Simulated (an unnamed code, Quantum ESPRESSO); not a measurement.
# Complex bands of CsBr, caesium chloride type, lattice constant set to 4.205 Å, part 4 of 4

How good a tunnel barrier is CsBr, caesium chloride type, lattice constant set to 4.205 Å?

Quantum ESPRESSO 7.5; plane-wave DFT, PBE, GBRV ultrasoft pseudopotentials; cross-check by the unnamed code with PAW datasets.

So far. Step 2 (SCF with pw.x): The run needed 7 iterations to bring the estimated error under 1e-09 Ry.

The structure was built from a prototype and need not be the compound's stable phase.

### 6. Cross-check with the unnamed code

A second code with its own PAW datasets, on the same atoms.

Level of this step: plane-wave DFT, PBE, unnamed-code PAW (unnamed code).

Input file input.yaml:

```yaml
crystal:
  lattice:
    - [4.205, 0.0, 0.0]
    - [0.0, 4.205, 0.0]
    - [0.0, 0.0, 4.205]
  atoms:
    - { symbol: Cs, position: [0.0, 0.0, 0.0] }
    - { symbol: Br, position: [0.5, 0.5, 0.5] }
kpoints:
  mp_grid: { grid: [6, 6, 6] }
hamiltonian:
  xc: pbe
scf:
  occupations: { method: fixed }
  convergence: { dr2_threshold: 1.0e-09 }
output:
  transmission:
    leads: [[0, 0]]
    kpoints: [[0, 0], [0.5, 0], [0.5, 0.5], [0.25, 0]]
    e_range: [-2.07, 6.9]
    de: 0.23
```

Command:

```sh
dft run input.yaml --threads 2 --pin off --max-ram 4096MiB --backend cpu --events-out ev --progress --plain --runs-dir out
```

Numbers of over 12 decimals in the logs are rounded to 6 here.

Log:

```text
Engine: dft, aarch64-unknown-linux-gnu
Pseudopotentials: kind: paw
Pseudopotential: Cs, paw, valence charge 9, recommended cutoff 420 eV (normal), Cs.paw
Pseudopotential: Br, paw, valence charge 7, recommended cutoff 420 eV (normal), Br.paw
Functional definition: PBE
  parameter kappa = 0.804
  parameter beta = 0.066725
  exchange = pbe_x(kappa = kappa, mu = beta*pi^2/3)
  correlation = pbe_c(beta = beta)
Crystal: 2 atoms, lattice volume = 74.353 Å³
Basis set: ecut = 420 eV, 1419 PW (Γ)
Bands: 12, of which v1, the nominal top of the filled ones, is band 8 counted from 1 (7 counted from 0)
Symmetry: 48 space group operations
Space group: Pm-3m (ITA 221), of the structure as read, at distance tolerance 4.2e-5 Å
k-points: 20 of 216
Non-local potential: Cs, projectors of the file, l = 0: 3, l = 1: 2, l = 2: 2, l = 3: 2
Non-local potential: Br, projectors of the file, l = 0: 2, l = 1: 2, l = 2: 2
PAW form: soft (Blöchl's): semilocal exchange-correlation on the pseudo side does not see the compensation charge
PAW one-centre angular grid: Cs, 194 points (default); XC on 64 Gauss nodes
PAW one-centre angular grid: Br, 110 points (default); XC on 64 Gauss nodes
Initial density: superposition of atomic densities (neutral atoms: chi_scale 0, normalization atom), corrected by the library's trained network
Initial wavefunctions: pseudopotential atomic-orbital guess
Functional: x = pbe(κ = 0.804, μ = 0.219515), c = pbe(β = 0.066725)
SCF iter   1: F=—  HF=-8457.420975 eV  |F-HF|=—  |Δ(HF+E_count)|=         —  Δρ=3.42e-4  dr2=8.93e-5  ethr=1.77e-3  ⟨swp⟩=5.9  Hψ=1372  notcnv=0  defer=31
preconditioner: auto → none  [insulator: Δε(μ)=4.757 eV  Ē_g=11.872 eV  n_scr=6 (ndim 8)  ℏωp=16.1 eV  f_vac=0.000  ε∞_Penn≈2.8]
SCF iter   2: F=—  HF=-8457.421310 eV  |F-HF|=—  |Δ(HF+E_count)|=   3.35e-4  Δρ=1.77e-4  dr2=2.24e-5  ethr=5.58e-7  ⟨swp⟩=3.2  Hψ=720  notcnv=0  defer=38
SCF iter   3: F=—  HF=-8457.421410 eV  |F-HF|=—  |Δ(HF+E_count)|=   1.00e-4  Δρ=3.87e-5  dr2=1.21e-6  ethr=1.40e-7  ⟨swp⟩=2.0  Hψ=433  notcnv=0  defer=37
SCF iter   4: F=—  HF=-8457.421412 eV  |F-HF|=—  |Δ(HF+E_count)|=   1.65e-6  Δρ=2.79e-5  dr2=1.05e-6  ethr=7.54e-9  ⟨swp⟩=2.0  Hψ=380  notcnv=0  defer=20
SCF iter   5: F=—  HF=-8457.421411 eV  |F-HF|=—  |Δ(HF+E_count)|=   2.88e-7  Δρ=5.08e-6  dr2=3.29e-8  ethr=6.55e-9  ⟨swp⟩=2.0  Hψ=361  notcnv=0  defer=20
SCF iter   6: F=-8457.421411 eV  HF=-8457.421411 eV  |F-HF|=3.82e-11  |Δ(HF+E_count)|=   4.29e-9  Δρ=7.89e-7  dr2=7.15e-10  ethr=6.25e-12  ⟨swp⟩=5.6  Hψ=1481  notcnv=0
SCF 1 converged in 6 iterations: F = -8457.421411 eV  dr2 = 7.15e-10
  greatest PAW one-centre occupation: 0.926 electrons in one spin orbital (limit 2), on the Cs atom at site 0 (counted from 0), in its partial waves of l = 0
transmission: 7 of 28 steps passed
transmission: 14 of 28 steps passed
transmission: 21 of 28 steps passed
transmission: 28 of 28 steps passed
SCF converged after 6 iterations
Free energy (F): -8457.421411 eV
Harris-Foulkes:  -8457.421411 eV  (|F-HF|=3.82e-11)
Internal energy: -8457.421411 eV  (E = F + TS)
E sigma→0 (E₀):  -8457.421411 eV
Fermi energy:    3.610563 eV
--- Per-component energies (eV) ---
  E_band       = -48.782712
  E_kinetic    = 277.829752
  E_local      = -392.162034  (includes V_loc(G=0)·N_el)
  E_nonlocal   = 100.462506
  E_hartree    = 114.787964
  E_xc         = -440.473868
  E_vxc        = -232.207649  (∫ρ·V_xc dr)
  E_paw        = -7313.313183  (= ΣΔE_a)
  E_vpaw       = -32.281675  (= ΣTr[D̂ρ^β])
  E_aug_tail   = -0.000001  (compensation charges beyond the density's cutoff)
  E_ewald      = -804.552547
  E_smearing   = -0.000000  (= −TS)
  E_closure    = 0.000000  (closes the sum)
  Σ components = -8457.421411   (vs F -8457.421411, Δ=0.00e0)
--- Band table (eV; the first three rows and the last of 20) ---
  k-point 0: bands = [... 4 lower, -2.6575, 3.6106, 3.6106, 3.6106, 8.3622, 8.4543, 8.4543, 12.9196]
  k-point 1: bands = [... 4 lower, -2.6251, 3.1570, 3.5473, 3.5473, 8.6399, 9.0566, 9.1154, 12.7478]
  k-point 2: bands = [... 4 lower, -2.5581, 2.4485, 3.4162, 3.4162, 9.1392, 10.4264, 10.6691, 12.5208]
  k-point 19: bands = [... 4 lower, -3.1218, 2.2769, 2.2769, 2.2769, 12.2154, 12.2154, 12.2154, 13.0506]
--- Transmission ---
  basis      : 149 plane waves across, 7 finite elements along
  points     : 4, as listed
  energies   : 40 from -2.070000 to 6.900000 eV about the Fermi level, 0.230000 eV apart; the leads are filled to 2.375837 eV, and channels, transmission and decay are at 2.300000 eV
  crystal 0  : Cs1Br1, at the sites [0, 0], period 4.2050 Å: whole cells are its period
    offset         : up to 0.0000 Å between an atom of the period and one for which it stands
    channels       : 0.000000e0 a spin
    conductance    : none, the energies end too early or step too widely for 300 K: set another output.transmission.e_range or a lower de, or, where they end at an eighth of basis.ecutwfc, a higher one
    slowest decay  : 0.3138 /Å at (0.0000, 0.0000)
```

Elapsed: 70 s, on 2 threads of Arm Neoverse N1, shared host; peak memory 0.41 GiB.

This step gave:

```
free energy                                      : -8457.4214 eV
symmetry operations                              : 48
slowest decay at the grid energy nearest mid-gap : 0.3138 Å⁻¹
peak of the smallest κ at the zone centre        : 0.3140 Å⁻¹
peak of the smallest κ at (1/2, 0)               : 0.5210 Å⁻¹
peak of the smallest κ at (1/2, 1/2)             : 0.3454 Å⁻¹
peak of the smallest κ at (1/4, 0)               : 0.4352 Å⁻¹
valence top, on the run's zero                   : 3.611 eV
```

K across = (0, 0) in the cell's reciprocal vectors; values within 0.0025 1/Å of each other count once, columns are sorted by size at each energy, a dash where no further value was kept. Im kz of the slowest decaying states against energy, zero at the highest filled level of the SCF mesh:

```tsv
energy (eV)	decay 1 (Å⁻¹)	decay 2 (Å⁻¹)	decay 3 (Å⁻¹)
-2.07	0.335	0.610	0.744
-1.84	0.268	0.607	0.721
-1.61	0.171	0.604	0.693
-1.38	0.601	0.659	1.34
-1.15	0.596	0.617	1.32
-0.92	0.563	0.591	1.29
-0.69	0.486	0.585	1.27
-0.46	0.362	0.579	1.24
-0.23	0.571	1.21	1.25
0.00	0.00145	0.564	1.19
0.46	0.206	0.546	0.552
0.69	0.241	0.536	0.652
0.92	0.266	0.525	0.743
1.15	0.284	0.513	0.876
1.38	0.297	0.501	0.912
1.61	0.306	0.488	0.915
1.84	0.311	0.474	0.916
2.07	0.314	0.458	0.909
2.30	0.314	0.442	0.873
2.53	0.311	0.425	0.834
2.76	0.305	0.406	0.793
2.99	0.297	0.385	0.750
3.22	0.286	0.363	0.704
3.45	0.272	0.339	0.654
3.68	0.254	0.311	0.600
3.91	0.232	0.281	0.539
4.14	0.203	0.245	0.471
4.37	0.165	0.202	0.388
4.83	0.0348	0.0671	0.805
5.06	0.790	1.18	1.19
5.29	0.774	1.15	1.16
5.52	0.756	1.12	1.14
5.75	0.738	1.09	1.11
5.98	0.0714	0.719	1.05
6.21	0.154	0.699	1.02
6.44	0.188	0.677	0.984
6.67	0.204	0.654	0.947
6.90	0.208	0.629	0.908
```

K across = (0, 0) in the cell's reciprocal vectors. Re kz of states that move upwards against energy, zero at the highest filled level of the SCF mesh:

```tsv
energy (eV)	channel 1 (Å⁻¹)	channel 2 (Å⁻¹)	channel 3 (Å⁻¹)
-2.07	-	-	-
-1.61	-	-	-
-1.15	-0.493	-	-
-0.69	-0.327	-	-
-0.46	-0.251	-	-
0.00	-	-	-
0.46	-	-	-
0.92	-	-	-
1.38	-	-	-
1.84	-	-	-
2.30	-	-	-
2.53	-	-	-
2.99	-	-	-
3.45	-	-	-
3.91	-	-	-
4.37	-	-	-
4.83	0.0789	-	-
5.29	0.202	0.216	0.393
5.52	0.252	0.264	0.494
5.98	0.336	0.347	-
6.44	0.408	0.428	-
6.90	0.475	0.515	-
```

K across = (1/2, 0) in the cell's reciprocal vectors; values within 0.0025 1/Å of each other count once, columns are sorted by size at each energy, a dash where no further value was kept. The Im kz of the slowest decaying states by energy, zero at the highest filled level of the SCF mesh:

```tsv
energy (eV)	decay 1 (Å⁻¹)	decay 2 (Å⁻¹)	decay 3 (Å⁻¹)
-2.07	0.325	0.735	0.976
-1.84	0.270	0.709	0.930
-1.38	0.645	0.821	0.935
-1.15	0.602	0.755	0.907
-0.92	0.544	0.675	0.879
-0.46	0.190	0.417	0.637
-0.23	0.122	0.298	0.665
0.00	0.169	0.306	0.365
0.46	0.424	0.448	0.512
0.69	0.454	0.475	0.570
0.92	0.475	0.495	0.609
1.38	0.502	0.519	0.655
1.61	0.510	0.525	0.647
1.84	0.516	0.528	0.629
2.30	0.521	0.524	0.595
2.53	0.518	0.521	0.578
2.99	0.497	0.517	0.541
3.22	0.483	0.514	0.523
3.45	0.466	0.503	0.509
3.91	0.422	0.461	0.471
4.14	0.394	0.438	0.489
4.37	0.360	0.406	0.414
4.83	0.268	0.321	0.358
5.06	0.196	0.266	0.325
5.29	0.0368	0.193	0.287
5.75	0.169	0.405	0.471
5.98	0.388	0.439	0.451
6.21	0.111	0.370	0.402
6.67	0.169	0.310	0.327
6.90	0.168	0.247	0.302
```

K across = (1/2, 1/2) in the cell's reciprocal vectors; values within 0.0025 1/Å of each other count once, columns are sorted by size at each energy, a dash where no further value was kept. Im kz of the slowest decaying states against energy, zero at the highest filled level of the SCF mesh:

```tsv
energy (eV)	decay 1 (Å⁻¹)	decay 2 (Å⁻¹)	decay 3 (Å⁻¹)
-2.07	0.385	0.424	0.582
-1.61	0.243	0.280	0.581
-1.15	0.577	-	-
-0.69	0.570	1.49	-
-0.46	0.195	0.566	1.47
0.00	0.0646	0.372	0.554
0.46	0.227	0.461	0.540
0.92	0.288	0.519	0.524
1.38	0.322	0.504	0.560
1.84	0.339	0.481	0.590
2.30	0.345	0.455	0.612
2.53	0.345	0.441	0.621
2.99	0.338	0.408	0.634
3.45	0.323	0.371	0.644
3.91	0.299	0.326	0.649
4.37	0.265	0.270	0.650
4.83	0.194	0.215	0.648
5.29	0.0255	0.132	0.641
5.52	0.0371	0.634	0.746
5.98	0.598	0.677	1.40
6.44	0.500	0.646	1.35
6.90	0.342	0.628	1.30
```

K across = (1/4, 0) in the cell's reciprocal vectors; values within 0.0025 1/Å of each other count once, columns are sorted by size at each energy, a dash where no further value was kept. The Im kz of the slowest decaying states by energy, zero at the highest filled level of the SCF mesh:

```tsv
energy (eV)	decay 1 (Å⁻¹)	decay 2 (Å⁻¹)	decay 3 (Å⁻¹)
-2.07	0.519	0.615	0.862
-1.61	0.483	0.536	0.832
-1.15	0.357	0.404	0.427
-0.69	0.263	0.403	0.714
-0.46	0.0248	0.337	0.646
0.00	0.190	0.529	0.623
0.46	0.336	0.614	0.770
0.92	0.393	0.663	0.731
1.38	0.421	0.670	0.688
1.84	0.433	0.622	0.694
2.30	0.434	0.583	0.688
2.53	0.431	0.566	0.682
2.99	0.415	0.533	0.663
3.45	0.389	0.503	0.636
3.91	0.349	0.473	0.601
4.37	0.294	0.442	0.557
4.83	0.213	0.405	0.501
5.29	0.357	0.424	0.582
5.52	0.324	0.370	0.506
5.98	0.185	0.193	0.208
6.44	0.152	0.263	0.482
6.90	0.294	0.306	0.404
```

### 7. By hand

T falls as exp(−2κd). With κ = 0.313 1/Å, 10 Å of barrier pass exp(−2 × 0.313 × 10) = 0.0019 of that channel, interfaces aside.

### 8. Summary of results

```
gap on the SCF mesh                                                  : 4.75 eV
smallest κ at mid-gap among the four k points, at the zone centre    : 0.313 Å⁻¹
peak of the smallest κ in the stop band at the zone centre           : 0.314 Å⁻¹
peak of the smallest κ in the stop band at (1/2, 0)                  : 0.520 Å⁻¹
peak of the smallest κ in the stop band at (1/2, 1/2)                : 0.346 Å⁻¹
peak of the smallest κ in the stop band at (1/4, 0)                  : 0.435 Å⁻¹
energy of the peak at the zone centre, over the highest filled level : 2.07 eV
peak at the zone centre by unnamed                                   : 0.314 Å⁻¹
```

**Reading.** With a gap of 4.75 eV on the mesh, the smallest κ at mid-gap among the four k points, at the zone centre is 0.313 Å⁻¹ (PBE, GBRV ultrasoft). For a barrier with the Fermi level at mid-gap the slowest state found, at the zone centre, loses a factor of ten in probability every 3.7 Å or so. Stop bands away from the zone centre are mostly wider than the gap, so their peaks can lie above the conduction bottom. At the zone centre pwcond's peak is 0.314 and the unnamed code's 0.314 1/Å, 0 % apart. A semilocal gap is too small, often by a third to a half and by more in narrow-gap crystals, so real barriers decay faster. Spin-orbit coupling is left out; depending on the atoms that carry the levels of interest, it can split and shift them by tens to hundreds of meV.

[Logs are printed without paths, hosts, clocks, repeated set-up lines and the standing remarks that a program may print on its own settings, such as how far it seeks lower states.]

[Hosts, paths, dates, database ids (printed as entryN), source tags and the programs' standing remarks are cut or masked in the printed files.]

[Maps of the electrostatic potential energy from the unnamed code leave out the sawtooth potential of an applied field or a dipole correction, so their vacuum need not be flat; planar profiles and work functions include it.]
